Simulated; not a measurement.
**Surface bands of Ge(111)-(1x1)-H, top site, H below**

Wanted: the surface levels of Ge(111)-(1x1)-H, top site, H below, and its levels against the vacuum.

Method: plane-wave DFT, PBE, built-in PAW, in the first sound run; inputs show where later runs differ.

### 1. The starting structure

The cell holds 12 atoms: 2 H and 10 Ge. Cell: a = 4.002 Å, b = 4.002 Å, c = 34.898 Å, α = 90.0°, β = 90.0°, γ = 120.0°. Vacuum lies along c.

### 2. Relaxation

The structure is relaxed first, because levels and dipoles at a surface follow the positions of the outer atoms.

File input.yaml:

```yaml
crystal:
  lattice:
    - [4.00222438, 0.0, 0.0]
    - [-2.00111219, 3.46602799, 0.0]
    - [0.0, 0.0, 34.8981607254]
  atoms:
    - { symbol: H, position: [0.0, 0.0, 0.2578932475] }
    - { symbol: Ge, position: [0.0, 0.0, 0.3008754554] }
    - { symbol: Ge, position: [0.66666667, 0.33333333, 0.3242850166] }
    - { symbol: Ge, position: [0.66666667, 0.33333333, 0.3945137004] }
    - { symbol: Ge, position: [0.33333333, 0.66666667, 0.4179232616] }
    - { symbol: Ge, position: [0.33333333, 0.66666667, 0.4881519454] }
    - { symbol: Ge, position: [0.0, 0.0, 0.5115615066] }
    - { symbol: Ge, position: [0.0, 0.0, 0.5817901903] }
    - { symbol: Ge, position: [0.66666667, 0.33333333, 0.6051997516] }
    - { symbol: Ge, position: [0.66666667, 0.33333333, 0.6754284353] }
    - { symbol: Ge, position: [0.33333333, 0.66666667, 0.6988379966] }
    - { symbol: H, position: [0.33333333, 0.66666667, 0.7421067525] }
kpoints:
  mp_grid: { grid: [12, 12, 1] }
hamiltonian:
  xc: pbe
scf:
  occupations: { method: fermi_dirac, width: 0.1 }
  convergence: { dr2_threshold: 1.0e-08 }
efield:
  axis: 3
  dipole_correction: true
  ramp_position: 0.97
  ramp_width: 0.06
relax:
  f_tol: 0.01
  max_steps: 60
  constraints: [{ sites: [1, 2, 3, 4] }]
output:
  write_potential: true
  write_density: true
  volumetric_format: npy
```

The run is started by

```
$ dft run input.yaml --threads 4 --pin off --max-ram 12288MiB --backend cpu --events-out ev --progress --plain --runs-dir out
```

Numbers of over 12 decimals in the logs are rounded to 6 here.

What it wrote:

```text
Engine: dft, aarch64-unknown-linux-gnu
Pseudopotentials: kind: paw
Pseudopotential: H, paw, valence charge 1, recommended cutoff 420 eV (normal), H.paw
Pseudopotential: Ge, paw, valence charge 14, recommended cutoff 420 eV (normal), Ge.paw
Functional definition: PBE
  parameter kappa = 0.804
  parameter beta = 0.066725
  exchange = pbe_x(kappa = kappa, mu = beta*pi^2/3)
  correlation = pbe_c(beta = beta)
Crystal: 12 atoms, lattice volume = 484.101 Å³
Basis set: ecut = 420 eV, 9513 PW (Γ), exchange–correlation on 54×54×480 points (8 copies of the dense FFT grid, shifted against one another)
Bands: 86, of which v1, the nominal top of the filled ones, is band 71 counted from 1 (70 counted from 0)
Symmetry: 6 space group operations
Space group: P3m1 (ITA 156), of the structure as read, at distance tolerance 7.9e-5 Å
k-points: 19 of 144 (time reversal used)
Non-local potential: H, projectors of the file, l = 0: 2, l = 1: 1
Non-local potential: Ge, projectors of the file, l = 0: 2, l = 1: 2, l = 2: 3, l = 3: 1
PAW form: soft (Blöchl's): semilocal exchange-correlation on the pseudo side does not see the compensation charge
PAW one-centre angular grid: H, 110 points (default); XC on 64 Gauss nodes
PAW one-centre angular grid: Ge, 590 points (default); XC on 64 Gauss nodes
Initial density: superposition of atomic densities (neutral atoms: chi_scale 0, normalization atom), corrected by the library's trained network
Initial wavefunctions: pseudopotential atomic-orbital guess
Functional: x = pbe(κ = 0.804, μ = 0.219515), c = pbe(β = 0.066725)
SCF iter   1: F=—  HF=-42980.960100 eV  |F-HF|=—  |Δ(HF+E_count)|=         —  Δρ=1.32e-3  dr2=6.84e-2  ethr=1.77e-3  p=-0.002 e·Å  D=-7.73e-4 V/Å  ΔV_dip=0.03 eV  dr2_dipole=1.49e-6  V_vac-E_F(+/−)=4.04/4.01 eV  ⟨swp⟩=6.5  Hψ=6047  notcnv=0  defer=6
efield: sawtooth ramp at fractional position 0.9700 (set: `efield.ramp_position`, or a place that a band, a saddle search or an elastic batch's reference lends), width 0.0600; the density the first Hamiltonian is built on has a dipole p = -0.002 e·Å; the dipole correction subtracts the counter field D = -7.73e-4 V/Å, which shifts the + side's vacuum level by +0.03 eV against the − side's; the planar-averaged density in the ramp window peaks in size at 2.3e-5 e/Å³
preconditioner: auto → LDOS  [insulator: Δε(μ)=0.377 eV  Ē_g=22.295 eV  σ=0.100 eV  W_gap=0.72  n_scr=114 (ndim 8)  ℏωp=20.1 eV  f_vac=0.502  D(μ)=0.09/eV (n_scr^D=2)  ε∞_Penn≈1.8  β→1.0]
SCF iter   2: F=—  HF=-42981.084742 eV  |F-HF|=—  |Δ(HF+E_count)|=   1.25e-1  Δρ=3.31e-3  dr2=1.28e0  ethr=4.82e-5  p=-0.000 e·Å  D=-1.02e-4 V/Å  ΔV_dip=0.00 eV  dr2_dipole=1.29e-5  V_vac-E_F(+/−)=4.69/4.69 eV  ⟨swp⟩=3.5  Hψ=3331  notcnv=0  defer=63
SCF iter   3: F=—  HF=-42980.952360 eV  |F-HF|=—  |Δ(HF+E_count)|=   1.32e-1  Δρ=5.26e-4  dr2=1.05e-2  ethr=4.82e-5  p=-0.001 e·Å  D=-4.70e-4 V/Å  ΔV_dip=0.02 eV  dr2_dipole=1.07e-6  V_vac-E_F(+/−)=3.90/3.88 eV  ⟨swp⟩=3.8  Hψ=3688  notcnv=0  defer=52
SCF iter   4: F=—  HF=-42980.950956 eV  |F-HF|=—  |Δ(HF+E_count)|=   1.40e-3  Δρ=1.56e-4  dr2=2.97e-4  ethr=7.40e-6  p=-0.002 e·Å  D=-8.52e-4 V/Å  ΔV_dip=0.03 eV  dr2_dipole=6.76e-6  V_vac-E_F(+/−)=4.02/4.00 eV  ⟨swp⟩=2.8  Hψ=2982  notcnv=0  defer=34
SCF iter   5: F=—  HF=-42980.950837 eV  |F-HF|=—  |Δ(HF+E_count)|=   1.19e-4  Δρ=5.45e-5  dr2=6.99e-5  ethr=2.09e-7  p=-0.001 e·Å  D=-2.92e-4 V/Å  ΔV_dip=0.01 eV  dr2_dipole=9.75e-6  V_vac-E_F(+/−)=4.00/3.99 eV  ⟨swp⟩=2.0  Hψ=2931  notcnv=0  defer=34
SCF iter   6: F=—  HF=-42980.950518 eV  |F-HF|=—  |Δ(HF+E_count)|=   3.19e-4  Δρ=3.47e-5  dr2=3.83e-5  ethr=4.92e-8  p=-0.002 e·Å  D=-8.66e-4 V/Å  ΔV_dip=0.03 eV  dr2_dipole=8.34e-6  V_vac-E_F(+/−)=4.01/3.98 eV  ⟨swp⟩=2.0  Hψ=1846  notcnv=0  defer=34
SCF iter   7: F=—  HF=-42980.950511 eV  |F-HF|=—  |Δ(HF+E_count)|=   7.36e-6  Δρ=1.67e-5  dr2=7.33e-6  ethr=2.70e-8  p=-0.002 e·Å  D=-6.40e-4 V/Å  ΔV_dip=0.02 eV  dr2_dipole=2.57e-7  V_vac-E_F(+/−)=4.00/3.98 eV  ⟨swp⟩=2.0  Hψ=1704  notcnv=0  defer=34
SCF iter   8: F=—  HF=-42980.950555 eV  |F-HF|=—  |Δ(HF+E_count)|=   4.45e-5  Δρ=5.21e-6  dr2=6.96e-7  ethr=5.16e-9  p=-0.002 e·Å  D=-6.36e-4 V/Å  ΔV_dip=0.02 eV  dr2_dipole=2.15e-7  V_vac-E_F(+/−)=4.00/3.98 eV  ⟨swp⟩=2.0  Hψ=1856  notcnv=0  defer=35
SCF iter   9: F=—  HF=-42980.950555 eV  |F-HF|=—  |Δ(HF+E_count)|=   7.10e-8  Δρ=1.40e-6  dr2=3.16e-8  ethr=4.90e-10  p=-0.002 e·Å  D=-5.97e-4 V/Å  ΔV_dip=0.02 eV  dr2_dipole=3.96e-9  V_vac-E_F(+/−)=4.00/3.98 eV  ⟨swp⟩=2.0  Hψ=1931  notcnv=0  defer=35
SCF iter  10: F=-42980.950555 eV  HF=-42980.950555 eV  |F-HF|=4.31e-9  |Δ(HF+E_count)|=   1.04e-8  Δρ=5.78e-7  dr2=3.37e-9  ethr=7.04e-12  p=-0.002 e·Å  D=-5.93e-4 V/Å  ΔV_dip=0.02 eV  dr2_dipole=2.57e-10  V_vac-E_F(+/−)=4.00/3.98 eV  ⟨swp⟩=8.1  Hψ=9145  notcnv=0
SCF 1 converged in 10 iterations: F = -42980.950555 eV  dr2 = 3.37e-9
  greatest PAW one-centre occupation: 0.998 electrons in one spin orbital (limit 2), on the Ge atom at site 1 (counted from 0), in its partial waves of l = 2
relax step   1: F+E_penalty+E_count = -42980.95055508 eV  Δ(F+E_penalty+E_count) = +0.000e0 eV  max|allowed force component| = 9.308e-1 eV/Å  Δτ_max = 0.0000 Å  (10 SCF iters, accepted)
Initial density: handed on by an earlier stage of this run
Initial wavefunctions: those handed on with the density
iter 1 solved again at ethr=1.56e-4 eV; its pass at ethr=3.10e-3 eV (dr2=2.21e-1 eV) is discarded
SCF iter   1: F=—  HF=-42981.044122 eV  |F-HF|=—  |Δ(HF+E_count)|=         —  Δρ=8.68e-3  dr2=2.16e-1  ethr=1.56e-4  p=-0.002 e·Å  D=-6.03e-4 V/Å  ΔV_dip=0.02 eV  dr2_dipole=6.80e-3  V_vac-E_F(+/−)=3.96/3.94 eV  ⟨swp⟩=1.0  Hψ=5596  notcnv=0  defer=51
efield: sawtooth ramp at fractional position 0.9700 (set: `efield.ramp_position`, or a place that a band, a saddle search or an elastic batch's reference lends), width 0.0600; the density the first Hamiltonian is built on has a dipole p = -0.002 e·Å; the dipole correction subtracts the counter field D = -6.03e-4 V/Å, which shifts the + side's vacuum level by +0.02 eV against the − side's; the planar-averaged density in the ramp window peaks in size at 3.0e-5 e/Å³
preconditioner: auto → LDOS  [insulator: Δε(μ)=0.409 eV  Ē_g=22.246 eV  σ=0.100 eV  W_gap=0.77  n_scr=114 (ndim 8)  ℏωp=20.1 eV  f_vac=0.494  D(μ)=0.10/eV (n_scr^D=2)  ε∞_Penn≈1.8  β→1.0]
[...]
SCF iter   8: F=—  HF=-42981.016227 eV  |F-HF|=—  |Δ(HF+E_count)|=   3.96e-9  Δρ=1.73e-6  dr2=1.08e-8  ethr=1.28e-10  p=-0.001 e·Å  D=-1.90e-4 V/Å  ΔV_dip=0.01 eV  dr2_dipole=2.19e-10  V_vac-E_F(+/−)=4.05/4.04 eV  ⟨swp⟩=2.0  Hψ=1832  notcnv=0  defer=58
SCF iter   9: F=-42981.016227 eV  HF=-42981.016227 eV  |F-HF|=3.46e-9  |Δ(HF+E_count)|=   8.55e-9  Δρ=6.34e-7  dr2=5.34e-9  ethr=7.04e-12  p=-0.001 e·Å  D=-1.90e-4 V/Å  ΔV_dip=0.01 eV  dr2_dipole=6.22e-12  V_vac-E_F(+/−)=4.05/4.04 eV  ⟨swp⟩=8.0  Hψ=8426  notcnv=0
SCF 3 converged in 9 iterations: F = -42981.016227 eV  dr2 = 5.34e-9
relax step   3: F+E_penalty+E_count = -42981.01622698 eV  Δ(F+E_penalty+E_count) = -4.739e-3 eV  max|allowed force component| = 2.314e-2 eV/Å  Δτ_max = 0.0199 Å  (9 SCF iters, accepted)
SCF iter   1: F=—  HF=-42981.016609 eV  |F-HF|=—  |Δ(HF+E_count)|=         —  Δρ=1.18e-4  dr2=6.84e-5  ethr=4.76e-7  p=-0.001 e·Å  D=-1.90e-4 V/Å  ΔV_dip=0.01 eV  dr2_dipole=3.25e-6  V_vac-E_F(+/−)=4.05/4.04 eV  ⟨swp⟩=2.0  Hψ=2438  notcnv=0  defer=56
efield: sawtooth ramp at fractional position 0.9700 (set: `efield.ramp_position`, or a place that a band, a saddle search or an elastic batch's reference lends), width 0.0600; the density the first Hamiltonian is built on has a dipole p = -0.001 e·Å; the dipole correction subtracts the counter field D = -1.90e-4 V/Å, which shifts the + side's vacuum level by +0.01 eV against the − side's; the planar-averaged density in the ramp window peaks in size at 2.9e-5 e/Å³
preconditioner: auto → LDOS  [insulator: Δε(μ)=0.401 eV  Ē_g=22.261 eV  σ=0.100 eV  W_gap=0.76  n_scr=114 (ndim 8)  ℏωp=20.1 eV  f_vac=0.495  D(μ)=0.10/eV (n_scr^D=2)  ε∞_Penn≈1.8  β→1.0]
SCF iter   2: F=—  HF=-42981.016303 eV  |F-HF|=—  |Δ(HF+E_count)|=   3.05e-4  Δρ=7.60e-5  dr2=4.81e-4  ethr=4.82e-8  p=0.002 e·Å  D=6.26e-4 V/Å  ΔV_dip=-0.02 eV  dr2_dipole=5.15e-5  V_vac-E_F(+/−)=4.02/4.04 eV  ⟨swp⟩=2.0  Hψ=2417  notcnv=0  defer=56
SCF iter   3: F=—  HF=-42981.016269 eV  |F-HF|=—  |Δ(HF+E_count)|=   3.38e-5  Δρ=5.44e-5  dr2=2.40e-4  ethr=4.82e-8  p=-0.001 e·Å  D=-4.67e-4 V/Å  ΔV_dip=0.02 eV  dr2_dipole=1.87e-5  V_vac-E_F(+/−)=4.06/4.05 eV  ⟨swp⟩=2.4  Hψ=2811  notcnv=0  defer=56
SCF iter   4: F=—  HF=-42981.016240 eV  |F-HF|=—  |Δ(HF+E_count)|=   2.94e-5  Δρ=1.92e-5  dr2=2.46e-5  ethr=4.82e-8  p=-0.001 e·Å  D=-2.85e-4 V/Å  ΔV_dip=0.01 eV  dr2_dipole=4.55e-6  V_vac-E_F(+/−)=4.05/4.04 eV  ⟨swp⟩=2.0  Hψ=1779  notcnv=0  defer=56
SCF iter   5: F=—  HF=-42981.016240 eV  |F-HF|=—  |Δ(HF+E_count)|=   3.17e-7  Δρ=4.76e-6  dr2=2.31e-6  ethr=1.73e-8  p=-0.000 e·Å  D=-7.22e-5 V/Å  ΔV_dip=0.00 eV  dr2_dipole=1.77e-8  V_vac-E_F(+/−)=4.05/4.04 eV  ⟨swp⟩=2.0  Hψ=1758  notcnv=0  defer=56
SCF iter   6: F=—  HF=-42981.016287 eV  |F-HF|=—  |Δ(HF+E_count)|=   4.73e-5  Δρ=1.46e-6  dr2=3.83e-8  ethr=1.63e-9  p=-0.000 e·Å  D=-9.06e-5 V/Å  ΔV_dip=0.00 eV  dr2_dipole=2.58e-9  V_vac-E_F(+/−)=4.05/4.04 eV  ⟨swp⟩=1.8  Hψ=1664  notcnv=0  defer=56
SCF iter   7: F=-42981.016287 eV  HF=-42981.016287 eV  |F-HF|=4.47e-9  |Δ(HF+E_count)|=   3.24e-9  Δρ=7.52e-7  dr2=7.19e-9  ethr=7.04e-12  p=-0.000 e·Å  D=-8.75e-5 V/Å  ΔV_dip=0.00 eV  dr2_dipole=1.48e-10  V_vac-E_F(+/−)=4.05/4.04 eV  ⟨swp⟩=8.6  Hψ=9216  notcnv=0
SCF 4 converged in 7 iterations: F = -42981.016287 eV  dr2 = 7.19e-9
relax step   4: F+E_penalty+E_count = -42981.01628696 eV  Δ(F+E_penalty+E_count) = -5.999e-5 eV  max|allowed force component| = 4.830e-3 eV/Å  Δτ_max = 0.0037 Å  (7 SCF iters, accepted)
NSCF: frozen V_eff on 19 k-points
the band table was solved once a step of the walk had ended and its energy, with any forces and stress, was formed, with the checks that follow a solve (7484 applications of the Hamiltonian). They found nothing against the state; the energy, forces and stress were not computed again (output.eigenvalues in the input reference)
WARN: The output density's exchange-correlation potential varies sharply where the density is thin. Do not read a vacuum level from v_tot or v_xc, or from such a field of the output density. On a cell that repeats whose density bears no net charge and no dipole along the vacuum's axis use v_es (v_loc + v_h of the components); under efield.dipole_correction with no amplitude use v_es + v_field, which holds any externa [...]
SCF converged after 7 iterations
Free energy (F): -42981.016287 eV
Harris-Foulkes:  -42981.016287 eV  (|F-HF|=4.47e-9)
Internal energy: -42981.011790 eV  (E = F + TS)
E sigma→0 (E₀):  -42981.014038 eV
Entropy (-TS):   -0.004497 eV (-0.375 meV/atom)
Fermi energy:    2.005579 eV
Dipole field:    D = -0.000098 V/Å  (p = -0.000262 e·Å, saw-weighted, corrected)
Work function:   Φ+ = 4.0458 eV   Φ− = 4.0424 eV
Levels:          The Fermi level and band energies are counted from a zero that moves with the ramp; work functions are not
--- Per-component energies (eV) ---
  E_band       = -2435.462434
  E_kinetic    = 1139.504663
  E_local      = -234926.025709  (includes V_loc(G=0)·N_el)
  E_nonlocal   = 4189.924683
  E_hartree    = 115481.208116
  E_xc         = -772.174514
  E_vxc        = -667.283004  (∫ρ·V_xc dr)
  E_paw        = -20201.560436  (= ΣΔE_a)
  E_vpaw       = -3133.982538  (= ΣTr[D̂ρ^β])
  E_aug_tail   = 0.000706  (compensation charges beyond the density's cutoff)
  E_efield     = 0.000000  (sawtooth field / dipole correction)
  E_vefield    = 0.000923  (∫n·V_field dr)
  E_ewald      = 92108.110702
  E_smearing   = -0.004497  (= −TS)
  E_closure    = -0.000000  (closes the sum)
  Σ components = -42981.016287   (vs F -42981.016287, Δ=0.00e0)
--- Forces (eV/Å), atoms counted from 1 ---
  atom   1  H      0.00000000    -0.00000000    -0.00005621
  atom   2  Ge    -0.00000000     0.00000000     0.00423088
  atom   3  Ge     0.00000000    -0.00000000    -0.21065724
  atom   4  Ge    -0.00000000     0.00000000    -0.04941981
  atom   5  Ge    -0.00000000    -0.00000000     0.25609365
  atom   6  Ge    -0.00000000     0.00000000     0.00002373
  atom   7  Ge     0.00000000    -0.00000000     0.00050370
  atom   8  Ge     0.00000000     0.00000000     0.00076025
  atom   9  Ge     0.00000000    -0.00000000    -0.00154014
  atom  10  Ge    -0.00000000     0.00000000    -0.00482987
  atom  11  Ge     0.00000000    -0.00000000     0.00455135
  atom  12  H      0.00000000     0.00000000     0.00036691
  max |Σ_I F_I| component: 2.72e-5 eV/Å
--- Band table (eV; the first three rows and the last of 19) ---
  k-point 0: bands = [... 67 lower, 1.4703, 1.4703, 1.7789, 1.7789, 2.1798, 2.2630, 2.3567, 2.6384, ... 11 higher]
  k-point 1: bands = [... 67 lower, 0.9771, 1.0816, 1.3334, 1.6510, 2.9165, 3.0217, 3.0975, 3.3227, ... 11 higher]
  k-point 2: bands = [... 67 lower, 0.6144, 0.8297, 0.9947, 1.3270, 3.1147, 3.5441, 3.6224, 3.7143, ... 11 higher]
  k-point 18: bands = [... 67 lower, -0.8849, -0.6835, -0.6782, -0.6077, 3.6115, 3.6115, 3.6860, 4.5799, ... 11 higher]
--- Relaxed structure (4 steps of the walk, 4 accepted, 0 SCFs on fresh bases) ---
  F+E_penalty+E_count = -42981.01628696 eV   max|allowed force component| = 4.830e-3 eV/Å
  atoms:
    - { symbol: H, position: [-1.359508053443364e-18, -6.090847255059241e-19, 0.256259] }
    - { symbol: Ge, position: [0.0, 0.0, 0.300875] }
    - { symbol: Ge, position: [0.666667, 0.333333, 0.3242850166] }
    - { symbol: Ge, position: [0.666667, 0.333333, 0.3945137004] }
    - { symbol: Ge, position: [0.333333, 0.666667, 0.4179232616] }
    - { symbol: Ge, position: [0.333333, 0.666667, 0.489219] }
    - { symbol: Ge, position: [1.804418708207537e-18, 8.084129187779963e-19, 0.513731] }
    - { symbol: Ge, position: [2.615417427905595e-18, 1.1717553287930216e-18, 0.584935] }
    - { symbol: Ge, position: [0.666667, 0.333333, 0.609428] }
    - { symbol: Ge, position: [0.666667, 0.333333, 0.680378] }
    - { symbol: Ge, position: [0.333333, 0.666667, 0.703663] }
    - { symbol: H, position: [0.333333, 0.666667, 0.748293] }
```

Run time: 85 s. Hardware: 4 threads of Arm Neoverse V1, shared host; peak memory 1.4 GiB; 5.6 min of CPU time.

Step by step:

| step | energy less that of the first step (eV) | largest force component (eV/Å) |
| --- | --- | --- |
| 1 | 0.0000 | 0.9308 |
| 2 | -0.0609 | 0.2474 |
| 3 | -0.0657 | 0.0231 |
| 4 | -0.0657 | 0.0048 |

Forces are held to the 6 operations that the run works with; a distortion that breaks them can't arise in this run.

The atoms that moved most (Å):

| atom | dx | dy | dz | length |
| --- | --- | --- | --- | --- |
| H12 | 0.000 | 0.000 | 0.216 | 0.216 |
| Ge10 | 0.000 | 0.000 | 0.173 | 0.173 |
| Ge11 | 0.000 | 0.000 | 0.168 | 0.168 |
| Ge9 | 0.000 | 0.000 | 0.148 | 0.148 |
| Ge8 | 0.000 | 0.000 | 0.110 | 0.110 |
| Ge7 | 0.000 | 0.000 | 0.076 | 0.076 |
| H1 | 0.000 | 0.000 | -0.057 | 0.057 |
| Ge6 | 0.000 | 0.000 | 0.037 | 0.037 |

This step gave:

| Item | Value |
| --- | --- |
| energy at zero smearing | -42981.0140 eV |

The relaxation took 4 steps and lowered the energy by 0.066 eV; the largest force on the free atoms ends at 0.0048 eV/Å.

The gap is 0.40 eV.

[end of part 1 of 3]

[Logs are printed without paths, hosts, clocks, repeated set-up lines and the standing remarks that a program may print on its own settings, such as how far it seeks lower states.]

[Hosts, paths, dates, database ids (printed as entryN), source tags and the programs' standing remarks are cut or masked in the printed files.]

[Maps of the electrostatic potential energy from the program leave out the sawtooth potential of an applied field or a dipole correction, so their vacuum need not be flat; planar profiles and work functions include it.]
